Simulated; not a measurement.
## Pd chain started as a strip of triangles: period, moment and channels by functional

Wanted: the relaxed geometry and the open channels of the Pd chain started as a strip of triangles, by several methods.

Calculated with an electronic-structure code; DFT PBE, plane waves, PAW; relaxation of a chain's period, in the first sound run; inputs show where later runs differ.

## 1. The structure

The cell holds 2 atoms: 2 Pd. Its edges and angles: a = 9.000 Å, b = 7.500 Å, c = 2.720 Å, α = 90.0°, β = 90.0°, γ = 90.0°. Vacuum lies along a and b. The structure's axis is c.

## 2. Relaxation of atoms and period, level PBE, cutoff 420 eV

Band widths follow the bond lengths, so the chain is relaxed first. The atoms and the third cell vector are free; the box across stays fixed as vacuum. Moments are seeded so that a magnetic state can form if it lies lower. A Fermi-Dirac smearing is set since the result may be a metal. The pressure printed is a third of the stress's trace over the whole box, vacuum included; only the stress along the axis is relaxed.

input.yaml

```yaml
crystal:
  lattice:
    - [9.0, 0.0, 0.0]
    - [0.0, 7.5, 0.0]
    - [0.0, 0.0, 2.72023]
  atoms:
    - { symbol: Pd, position: [0.370884444, 0.5, 0.0], spin: 0.6 }
    - { symbol: Pd, position: [0.629115556, 0.5, 0.5], spin: 0.6 }
magnetization:
  spin_polarized: true
kpoints:
  mp_grid: { grid: [1, 1, 30] }
scf:
  occupations: { method: fermi_dirac, width: 0.05 }
hamiltonian:
  xc: pbe
relax:
  cell: { fix: [a, b, alpha, beta, gamma] }
  max_steps: 60
```

Command:

```bash
$ dft run input.yaml --threads 4 --pin off --max-ram 8192MiB --backend cpu --events-out ev --progress --plain --runs-dir out
```

Numbers of over 12 decimals in the logs are rounded to 6 here.

Log:

```text
Engine: dft, aarch64-unknown-linux-gnu
Pseudopotentials: kind: paw
Pseudopotential: Pd, paw, valence charge 18, recommended cutoff 420 eV (normal), Pd.paw
Functional definition: PBE
  parameter kappa = 0.804
  parameter beta = 0.066725
  exchange = pbe_x(kappa = kappa, mu = beta*pi^2/3)
  correlation = pbe_c(beta = beta)
Crystal: 2 atoms, lattice volume = 183.616 Å³
Basis set: ecut = 420 eV, 3635 PW (Γ), exchange–correlation on 128×108×40 points (8 copies of the dense FFT grid, shifted against one another)
Bands: 23, of which v1, the nominal top of the filled ones, is band 18 counted from 1 (17 counted from 0)
Symmetry: 8 space group operations
Space group: Pmma (ITA 51), of the structure as read, at distance tolerance 5.7e-5 Å
Magnetic group: BNS 51.289 (UNI 387), of the structure as read, at distance tolerance 5.7e-5 Å
k-points: 16 of 30
Non-local potential: Pd, projectors of the file, l = 0: 2, l = 1: 2, l = 2: 2, l = 3: 1
PAW form: soft (Blöchl's): semilocal exchange-correlation on the pseudo side does not see the compensation charge
PAW one-centre angular grid: Pd, 590 points (default); XC on 64 Gauss nodes
Initial density: superposition of atomic densities (neutral atoms: chi_scale 0, normalization atom)
Starting moments: Σ|m| = 1.2 μB on 2 of 2 sites
Initial wavefunctions: pseudopotential atomic-orbital guess
Functional: x = pbe(κ = 0.804, μ = 0.219515), c = pbe(β = 0.066725)
SCF iter   1: F=—  HF=-13943.854454 eV  |F-HF|=—  |Δ(HF+E_count)|=         —  Δρ=3.51e-2 (↑3.51e-2 ↓2.84e-2)  dr2=8.59e0  dr2_m=8.93e-2  M=0.900 μB ∫|m|=0.923 μB  β_m=0.30  ethr=3.10e-3  ⟨swp⟩=5.0  Hψ=3218  notcnv=0
preconditioner: auto → LDOS  [metal: Δε(μ)=0.021 eV  Ē_g=4.437 eV  σ=0.050 eV  W_gap=0.10  n_scr=20 (ndim 8)  ℏωp=12.3 eV  f_vac=0.691  D(μ)=5.76/eV (n_scr^D=32)]
spin=Collinear: LDOS preconditioning applied to the charge; magnetization (m = ρ↑ − ρ↓) channel mixes plain (no charge-response kernel on spin).
SCF iter   2: F=—  HF=-13942.581046 eV  |F-HF|=—  |Δ(HF+E_count)|=    1.27e0  Δρ=1.86e-2 (↑1.86e-2 ↓1.56e-2)  dr2=2.47e0  dr2_m=5.06e-2  M=0.859 μB ∫|m|=0.880 μB  β_m=0.30  ethr=3.10e-3  ⟨swp⟩=2.3  Hψ=1465  notcnv=0  defer=7
SCF iter   3: F=—  HF=-13942.126406 eV  |F-HF|=—  |Δ(HF+E_count)|=   4.55e-1  Δρ=7.52e-3 (↑6.06e-3 ↓7.52e-3)  dr2=2.98e-1  dr2_m=2.46e-2  M=0.884 μB ∫|m|=0.893 μB  β_m=0.30  ethr=3.10e-3  ⟨swp⟩=2.1  Hψ=1205  notcnv=0  defer=7
SCF iter   4: F=—  HF=-13942.142185 eV  |F-HF|=—  |Δ(HF+E_count)|=   1.58e-2  Δρ=3.62e-3 (↑3.62e-3 ↓3.04e-3)  dr2=1.91e-2  dr2_m=1.34e-2  M=0.857 μB ∫|m|=0.868 μB  β_m=0.30  ethr=8.27e-4  ⟨swp⟩=2.7  Hψ=1286  notcnv=0  defer=7
SCF iter   5: F=—  HF=-13942.154991 eV  |F-HF|=—  |Δ(HF+E_count)|=   1.28e-2  Δρ=2.65e-3 (↑2.65e-3 ↓2.27e-3)  dr2=8.46e-3  dr2_m=8.58e-3  M=0.844 μB ∫|m|=0.855 μB  β_m=0.30  ethr=5.32e-5  ⟨swp⟩=2.6  Hψ=1003  notcnv=0  defer=7
SCF iter   6: F=—  HF=-13942.162176 eV  |F-HF|=—  |Δ(HF+E_count)|=   7.18e-3  Δρ=1.94e-3 (↑1.94e-3 ↓1.78e-3)  dr2=1.51e-3  dr2_m=5.45e-3  M=0.835 μB ∫|m|=0.846 μB  β_m=0.30  ethr=2.35e-5  ⟨swp⟩=2.7  Hψ=1186  notcnv=0  defer=7
SCF iter   7: F=—  HF=-13942.162834 eV  |F-HF|=—  |Δ(HF+E_count)|=   6.57e-4  Δρ=1.43e-3 (↑1.35e-3 ↓1.43e-3)  dr2=1.18e-4  dr2_m=3.20e-3  M=0.829 μB ∫|m|=0.840 μB  β_m=0.30  ethr=4.18e-6  ⟨swp⟩=2.4  Hψ=1192  notcnv=0  defer=7
SCF iter   8: F=—  HF=-13942.163254 eV  |F-HF|=—  |Δ(HF+E_count)|=   4.20e-4  Δρ=1.13e-3 (↑1.03e-3 ↓1.13e-3)  dr2=4.86e-5  dr2_m=1.95e-3  M=0.823 μB ∫|m|=0.834 μB  β_m=0.30  ethr=3.28e-7  ⟨swp⟩=2.2  Hψ=1140  notcnv=0  defer=7
Mixer restart at iter 8: flushing history
spin-set hold released at iteration 8 (site moments contracting): the magnetisation degrees of freedom join the quasi-Newton model from the next iteration; the mixer history was flushed
SCF iter   9: F=—  HF=-13942.163546 eV  |F-HF|=—  |Δ(HF+E_count)|=   2.92e-4  Δρ=8.94e-4 (↑8.14e-4 ↓8.94e-4)  dr2=3.26e-5  dr2_m=1.21e-3  M=0.818 μB ∫|m|=0.829 μB  β_m=0.60  ethr=1.35e-7  ⟨swp⟩=2.1  Hψ=1097  notcnv=0  defer=7
SCF iter  10: F=—  HF=-13942.164037 eV  |F-HF|=—  |Δ(HF+E_count)|=   4.90e-4  Δρ=2.12e-4 (↑1.80e-4 ↓2.12e-4)  dr2=8.40e-6  dr2_m=6.06e-5  M=0.797 μB ∫|m|=0.808 μB  β_m=0.82  ethr=9.07e-8  ⟨swp⟩=2.0  Hψ=1434  notcnv=0  defer=7
SCF iter  11: F=—  HF=-13942.163987 eV  |F-HF|=—  |Δ(HF+E_count)|=   4.95e-5  Δρ=1.22e-4 (↑1.15e-4 ↓1.22e-4)  dr2=2.48e-5  dr2_m=1.73e-5  M=0.786 μB ∫|m|=0.797 μB  β_m=0.82  ethr=2.33e-8  ⟨swp⟩=3.1  Hψ=1747  notcnv=0  defer=7
SCF iter  12: F=—  HF=-13942.163995 eV  |F-HF|=—  |Δ(HF+E_count)|=   7.52e-6  Δρ=3.98e-5 (↑3.98e-5 ↓3.03e-5)  dr2=2.04e-6  dr2_m=1.71e-6  M=0.779 μB ∫|m|=0.790 μB  β_m=0.88  ethr=2.33e-8  ⟨swp⟩=2.3  Hψ=1449  notcnv=0  defer=7
SCF iter  13: F=—  HF=-13942.163996 eV  |F-HF|=—  |Δ(HF+E_count)|=   1.37e-6  Δρ=2.49e-5 (↑8.59e-6 ↓2.49e-5)  dr2=7.48e-7  dr2_m=2.86e-7  M=0.776 μB ∫|m|=0.786 μB  β_m=0.85  ethr=5.66e-9  ⟨swp⟩=2.0  Hψ=1221  notcnv=0  defer=7
SCF iter  14: F=—  HF=-13942.163996 eV  |F-HF|=—  |Δ(HF+E_count)|=   7.81e-8  Δρ=1.07e-5 (↑1.07e-5 ↓9.14e-6)  dr2=1.76e-7  dr2_m=1.01e-7  M=0.776 μB ∫|m|=0.786 μB  β_m=0.91  ethr=2.08e-9  ⟨swp⟩=2.1  Hψ=1165  notcnv=0  defer=7
SCF iter  15: F=—  HF=-13942.163996 eV  |F-HF|=—  |Δ(HF+E_count)|=   7.35e-8  Δρ=5.57e-6 (↑3.40e-6 ↓5.57e-6)  dr2=5.10e-8  dr2_m=1.86e-8  M=0.775 μB ∫|m|=0.785 μB  β_m=0.87  ethr=2.78e-10  ⟨swp⟩=4.0  Hψ=2272  notcnv=0
SCF iter  16: F=—  HF=-13942.163996 eV  |F-HF|=—  |Δ(HF+E_count)|=   1.22e-8  Δρ=9.57e-7 (↑6.15e-7 ↓9.57e-7)  dr2=6.95e-10  dr2_m=7.79e-10  M=0.775 μB ∫|m|=0.785 μB  β_m=0.90  ethr=1.42e-10  ⟨swp⟩=3.9  Hψ=2195  notcnv=0
SCF iter  17: F=-13942.163996 eV  HF=-13942.163996 eV  |F-HF|=1.24e-10  |Δ(HF+E_count)|=  7.11e-10  Δρ=3.19e-7 (↑1.80e-7 ↓3.19e-7)  dr2=2.17e-10  dr2_m=4.64e-11  M=0.775 μB ∫|m|=0.785 μB  ethr=1.93e-12  ⟨swp⟩=2.6  Hψ=1475  notcnv=0
SCF 1 converged in 17 iterations: F = -13942.163996 eV  dr2 = 2.17e-10
  greatest PAW one-centre occupation: 1.000 electrons in one spin orbital (limit 2), on the Pd atom at site 1 (counted from 0), in its partial waves of l = 0
relax step   1: F+E_penalty+E_count = -13942.16399615 eV  Δ(F+E_penalty+E_count) = +0.000e0 eV  max|allowed force component| = 5.623e-1 eV/Å  Δτ_max = 0.0000 Å  P = -1.455 GPa  Ω = 183.616 Å³  fix = [a, b, alpha, beta, gamma]  reactions: a -1.303, b -0.141 GPa  (17 SCF iters, dr2 threshold 1.00e-7 eV, accepted)
Crystal: 2 atoms, lattice volume = 174.914 Å³
Basis set: ecut = 420 eV, 3435 PW (Γ), exchange–correlation on 128×108×40 points (8 copies of the dense FFT grid, shifted against one another)
[...]
SCF iter  13: F=-13942.289150 eV  HF=-13942.289150 eV  |F-HF|=3.40e-10  |Δ(HF+E_count)|=   2.39e-8  Δρ=3.79e-7 (↑3.66e-7 ↓3.79e-7)  dr2=3.00e-10  dr2_m=1.36e-10  M=0.277 μB ∫|m|=0.280 μB  ethr=7.28e-12  ⟨swp⟩=1.0  Hψ=2517  notcnv=0
SCF 3 converged in 13 iterations: F = -13942.289150 eV  dr2 = 3.00e-10
relax step   3: F+E_penalty+E_count = -13942.28915005 eV  Δ(F+E_penalty+E_count) = -2.735e-2 eV  max|allowed force component| = 7.904e-2 eV/Å  Δτ_max = 0.0397 Å  P = -0.196 GPa  Ω = 173.784 Å³  energy of the carried Pulay correction = +7.803e-4 eV  fix = [a, b, alpha, beta, gamma]  reactions: a -0.005, b -0.148 GPa  (13 SCF iters, dr2 threshold 2.00e-7 eV, accepted)
[...]
relax step   4: F+E_penalty+E_count = -13942.29282725 eV  Δ(F+E_penalty+E_count) = -3.677e-3 eV  max|allowed force component| = 1.505e-2 eV/Å  Δτ_max = 0.0145 Å  P = -0.049 GPa  Ω = 171.569 Å³  energy of the carried Pulay correction = +9.621e-4 eV  fix = [a, b, alpha, beta, gamma]  reactions: a -0.145, b -0.151 GPa  (14 SCF iters, dr2 threshold 2.00e-7 eV, accepted)
[...]
relax step   5: F+E_penalty+E_count = -13942.29297325 eV  Δ(F+E_penalty+E_count) = -1.460e-4 eV  max|allowed force component| = 1.832e-3 eV/Å  Δτ_max = 0.0003 Å  P = -0.105 GPa  Ω = 171.946 Å³  energy of the carried Pulay correction = +9.310e-4 eV  fix = [a, b, alpha, beta, gamma]  reactions: a -0.173, b -0.150 GPa  (12 SCF iters, dr2 threshold 5.51e-8 eV, accepted)
Basis set: ecut = 420 eV, 3375 PW (Γ), exchange–correlation on 128×108×36 points (8 copies of the dense FFT grid, shifted against one another)
Initial wavefunctions: pseudopotential atomic-orbital guess (no wavefunctions were taken with the density)
iter 1 solved again at ethr=3.31e-7 eV; its pass at ethr=3.10e-3 eV (dr2=1.19e-4 eV) is discarded
SCF iter   1: F=—  HF=-13942.291123 eV  |F-HF|=—  |Δ(HF+E_count)|=         —  Δρ=7.84e-5 (↑7.84e-5 ↓7.37e-5)  dr2=6.75e-6  dr2_m=1.00e-8  M=0.319 μB ∫|m|=0.322 μB  β_m=0.30  ethr=3.31e-7  ⟨swp⟩=3.1  Hψ=5360  notcnv=0
preconditioner: auto → LDOS  [metal: Δε(μ)=0.010 eV  Ē_g=5.796 eV  σ=0.050 eV  W_gap=0.05  n_scr=22 (ndim 8)  ℏωp=12.7 eV  f_vac=0.673  D(μ)=4.76/eV (n_scr^D=26)]
spin=Collinear: LDOS preconditioning applied to the charge; magnetization (m = ρ↑ − ρ↓) channel mixes plain (no charge-response kernel on spin).
SCF iter   2: F=—  HF=-13942.291129 eV  |F-HF|=—  |Δ(HF+E_count)|=   5.91e-6  Δρ=5.14e-5 (↑5.14e-5 ↓4.83e-5)  dr2=2.83e-6  dr2_m=6.31e-9  M=0.319 μB ∫|m|=0.322 μB  β_m=0.53  ethr=1.87e-8  ⟨swp⟩=2.6  Hψ=1194  notcnv=0
SCF iter   3: F=—  HF=-13942.291131 eV  |F-HF|=—  |Δ(HF+E_count)|=   1.77e-6  Δρ=1.01e-5 (↑1.01e-5 ↓1.01e-5)  dr2=1.78e-7  dr2_m=2.47e-9  M=0.319 μB ∫|m|=0.322 μB  β_m=0.60  ethr=7.85e-9  ⟨swp⟩=2.7  Hψ=1412  notcnv=0
SCF iter   4: F=—  HF=-13942.291131 eV  |F-HF|=—  |Δ(HF+E_count)|=   2.42e-7  Δρ=2.21e-6 (↑1.51e-6 ↓2.21e-6)  dr2=1.49e-8  dr2_m=1.73e-9  M=0.319 μB ∫|m|=0.322 μB  β_m=0.62  ethr=4.94e-10  ⟨swp⟩=2.1  Hψ=1089  notcnv=0
SCF iter   5: F=—  HF=-13942.291131 eV  |F-HF|=—  |Δ(HF+E_count)|=   1.88e-8  Δρ=1.41e-6 (↑1.04e-6 ↓1.41e-6)  dr2=4.10e-9  dr2_m=1.74e-9  M=0.319 μB ∫|m|=0.322 μB  β_m=0.73  ethr=4.15e-11  ⟨swp⟩=2.0  Hψ=1056  notcnv=0
SCF iter   6: F=—  HF=-13942.291131 eV  |F-HF|=—  |Δ(HF+E_count)|=   4.56e-9  Δρ=1.02e-6 (↑9.71e-7 ↓1.02e-6)  dr2=3.88e-11  dr2_m=1.52e-9  M=0.319 μB ∫|m|=0.323 μB  β_m=0.87  ethr=1.14e-11  ⟨swp⟩=2.0  Hψ=1061  notcnv=0
SCF iter   7: F=—  HF=-13942.291131 eV  |F-HF|=—  |Δ(HF+E_count)|=   3.72e-8  Δρ=9.57e-7 (↑9.21e-7 ↓9.57e-7)  dr2=9.81e-12  dr2_m=1.38e-9  M=0.319 μB ∫|m|=0.323 μB  β_m=0.93  ethr=1.00e-12  ⟨swp⟩=6.1  Hψ=3278  notcnv=0
SCF iter   8: F=—  HF=-13942.291131 eV  |F-HF|=—  |Δ(HF+E_count)|=   4.53e-9  Δρ=8.31e-7 (↑8.31e-7 ↓6.14e-7)  dr2=1.63e-10  dr2_m=7.56e-10  M=0.320 μB ∫|m|=0.323 μB  β_m=0.97  ethr=1.00e-12  ⟨swp⟩=7.0  Hψ=3810  notcnv=0
SCF iter   9: F=—  HF=-13942.291131 eV  |F-HF|=—  |Δ(HF+E_count)|=   5.71e-9  Δρ=1.79e-7 (↑1.79e-7 ↓1.50e-7)  dr2=8.85e-11  dr2_m=1.26e-11  M=0.321 μB ∫|m|=0.324 μB  β_m=0.97  ethr=1.00e-12  ⟨swp⟩=3.2  Hψ=1810  notcnv=0
SCF iter  10: F=—  HF=-13942.291131 eV  |F-HF|=—  |Δ(HF+E_count)|=  8.91e-11  Δρ=1.56e-7 (↑7.09e-8 ↓1.56e-7)  dr2=2.70e-11  dr2_m=6.60e-12  M=0.321 μB ∫|m|=0.324 μB  β_m=0.86  ethr=1.00e-12  ⟨swp⟩=2.5  Hψ=1160  notcnv=0
SCF iter  11: F=-13942.291131 eV  HF=-13942.291131 eV  |F-HF|=0.00e0  |Δ(HF+E_count)|=  5.46e-12  Δρ=6.53e-8 (↑6.53e-8 ↓3.86e-8)  dr2=3.29e-12  dr2_m=2.92e-12  M=0.321 μB ∫|m|=0.324 μB  ethr=1.00e-12  ⟨swp⟩=5.4  Hψ=2980  notcnv=0
SCF 6 converged in 11 iterations: F = -13942.291131 eV  dr2 = 3.29e-12
relax step   6: F+E_penalty+E_count = -13942.29113117 eV  Δ(F+E_penalty+E_count) = +1.842e-3 eV  max|allowed force component| = 2.337e-3 eV/Å  Δτ_max = 0.0000 Å  P = -0.098 GPa  Ω = 171.946 Å³  fix = [a, b, alpha, beta, gamma]  reactions: a -0.168, b -0.151 GPa  stress off target by 2.39e-2 GPa on what of the cell is left free  SCF on the basis re-selected at this cell (its energy is not comparable with the rows above)  (11 SCF iters)
basis re-selected at this cell: Δ(F+E_penalty+E_count) = +1.842e-3 eV, ΔP = +0.007 GPa vs the last step (what re-selecting the basis moved, of the pressure what is left beyond the Pulay correction that the steps carried, after the strain that the cell walked since its last selection, with what the two solves' SCF thresholds leave and, on support functions, any second-order correction that the steps lacked; it is no measure of the basis error at this ecutwfc). The dense FFT grid was sized anew with the basis: this SCF ran on 64×54×18 points, the steps before it on 64×54×20, so part of this shift can come from that change (see relax.cell in the input reference). [rest of the remark cut]
SCF converged after 11 iterations
Magnetization: 0.3209 μB (18.1604 up, 17.8396 down)
Absolute magnetization: 0.3241 μB (∫|ρ↑−ρ↓|, with the PAW one-centre terms)
Spin contamination: 0.0006 ħ² per cell (⟨S²⟩ above its minimum at these occupations)
Per-site moments (μB) at R_I (Å): [(0.144272, 1.050783), (0.144272, 1.050783)]
Free energy (F): -13942.291131 eV
Harris-Foulkes:  -13942.291131 eV  (|F-HF|=0.00e0)
Internal energy: -13942.252194 eV  (E = F + TS)
E sigma→0 (E₀):  -13942.271663 eV
Entropy (-TS):   -0.038937 eV (-19.469 meV/atom)
Fermi energy:    -0.840110 eV
--- Per-component energies (eV) ---
  E_band       = -982.105062
  E_kinetic    = 1029.635900
  E_local      = -12474.370654  (includes V_loc(G=0)·N_el)
  E_nonlocal   = 438.082785
  E_hartree    = 5552.988591
  E_xc         = -333.336669
  E_vxc        = -417.386281  (∫ρ·V_xc dr)
  E_paw        = -7503.659202  (= ΣΔE_a)
  E_vpaw       = -664.044327  (= ΣTr[D̂ρ^β])
  E_aug_tail   = 0.000399  (compensation charges beyond the density's cutoff)
  E_ewald      = -651.593344
  E_smearing   = -0.038937  (= −TS)
  E_closure    = -0.000000  (closes the sum)
  Σ components = -13942.291131   (vs F -13942.291131, Δ=0.00e0)
--- Forces (eV/Å), atoms counted from 1 ---
  atom   1  Pd    -0.00233695     0.00000000     0.00000000
  atom   2  Pd     0.00233695     0.00000000     0.00000000
  max |Σ_I F_I| component: 4.34e-19 eV/Å
--- Stress (GPa, compression-positive) ---
       -0.167523       0.000000       0.000000
        0.000000      -0.150565       0.000000
        0.000000       0.000000       0.023891
  P = ⅓ Tr σ = -0.0981 GPa (-0.981 kbar)
--- Relaxed structure (5 steps of the walk, 5 accepted, 1 SCFs on fresh bases) ---
  F+E_penalty+E_count = -13942.29113117 eV   max|allowed force component| = 2.337e-3 eV/Å   (the final SCF, on the basis selected at the relaxed cell)
  cell:  # Å, volume = 171.9463 Å³
    - [9.0, 0.0, 0.0]
    - [0.0, 7.5, 0.0]
    - [0.0, 0.0, 2.547353]
  atoms:
    - { symbol: Pd, position: [0.371894, 0.5, 0.0] }
    - { symbol: Pd, position: [0.628106, 0.5, 0.5] }
```

It took 18 s on 4 threads of Arm Neoverse V2, shared host; peak memory 0.49 GiB; 70 s of CPU time.

Relaxation path:

```
step  energy less that of the first step (eV)  largest force component (eV/Å)  pressure (GPa)  volume (Å³)
   1                                   0.0000                          0.5623           -1.45       183.62
   2                                  -0.0978                          0.5836            0.27       174.91
   3                                  -0.1252                          0.0790           -0.20       173.78
   4                                  -0.1288                          0.0150           -0.05       171.57
   5                                  -0.1290                          0.0018           -0.11       171.95
  6*                                  -0.1271                          0.0023           -0.10       171.95
```

Relaxation steps marked * repeat the geometry before them on a plane-wave basis chosen anew for their cell, so energy and pressure can jump there.

The run keeps the 8 symmetry operations that it works with, so distortions that break them were not tested.

```
cell as run  before  after  change
      c (Å)   2.720  2.547  -6.4 %
```

The relaxed structure:

```xyz
2
Lattice="9.0000 0.0000 0.0000 0.0000 7.5000 0.0000 0.0000 0.0000 2.5474" Properties=species:S:1:pos:R:3
Pd    3.3470    3.7500    0.0000
Pd    5.6530    3.7500    1.2737
```

Numbers from this step:

```
energy at zero smearing    : -13942.2717 eV
total moment               : 0.3209 μB
absolute moment            : 0.3241 μB
cell length along the wire : 2.547 Å
```

Site moment by atom:

| atom | site moment (μB) |
| --- | --- |
| Pd1 | 0.144 |
| Pd2 | 0.144 |

The cell's length comes to 2.547 Å with an absolute moment of 0.32 μB a cell.

[end of part 1 of 4]

[Logs are printed without paths, hosts, clocks, repeated set-up lines and the standing remarks that a program may print on its own settings, such as how far it seeks lower states.]

[Hosts, paths, dates, database ids (printed as entryN), source tags and the programs' standing remarks are cut or masked in the printed files.]
